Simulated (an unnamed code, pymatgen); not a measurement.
# SbH2: calculated diffraction lines

Space group Fm-3m (no. 225), a = 5.2065 Å.

| site | atom | x | y | z |
| --- | --- | --- | --- | --- |
| 4a | Sb | 0 | 0 | 0 |
| 8c | H | 1/4 | 1/4 | 3/4 |

The structure is made up (other elements in a known structure type) and was relaxed with DFT (PBEsol) in that symmetry; it need not be stable.

Give the powder pattern for Co Kα (mean) X-rays, λ = 1.79026 Å, 2θ from 0° to 120° (lines of intensity 0.1 or more; isotropic B of 0.62 Å² (Sb) and 1.33 Å² (H)).

```csv
2θ (°),d (Å),I,hkl
34.649,3.0060,100.0,111
40.223,2.6033,47.2,200
58.192,1.8408,33.6,220
69.530,1.5698,37.3,311
73.106,1.5030,10.4,222
86.897,1.3016,5.2,400
97.078,1.1945,16.7,331
100.506,1.1642,15.9,420
114.759,1.0628,15.7,422
```

The strongest lines are 111 at 34.65°, 200 at 40.22° and 311 at 69.53°. Calculated with pymatgen: kinematic powder X-ray diffraction, neutral independent atoms without anomalous dispersion, Lorentz-polarisation factor of an unpolarised beam without monochromator.

Intensity goes as |F|² × multiplicity × Lorentz-polarisation factor, with F = Σ f exp(−B s²) × Σ exp 2πi(hx + ky + lz) over the elements, s = sin θ/λ (f in electrons):

| hkl | s (Å⁻¹) | Sb: f·T × phase sum | H: f·T × phase sum | abs F | m | LP | I |
| --- | --- | --- | --- | --- | --- | --- | --- |
| 111 | 0.166 | 42.30 × (4.00) | 0.57 × (0.00) | 169.2 | 8 | 19.8 | 100.0 |
| 222 | 0.333 | 31.54 × (4.00) | 0.17 × (-8.00) | 124.8 | 8 | 3.8 | 10.4 |
| 311 | 0.319 | 32.37 × (4.00) | 0.19 × (0.00) | 129.5 | 24 | 4.2 | 37.3 |

For 111, |F| is 97 % of what all atoms in phase would give; for 222 it is 98 %.

What the underlying runs cost (SbH2), all on 4 threads of Arm Neoverse N1, shared host:

| program | run | level | atoms | k-mesh | cutoff | wall time |
| --- | --- | --- | --- | --- | --- | --- |
| pymatgen | X-ray powder pattern | – | – | – | – | 1.8 s |
| unnamed code | cell relaxation | PBEsol | 3 | 9×9×9 | 420 eV | 3.1 s |

[Logs are printed without paths, hosts, clocks, repeated set-up lines and the standing remarks that a program may print on its own settings, such as how far it seeks lower states.]

[A formula made up here can match a known compound.]
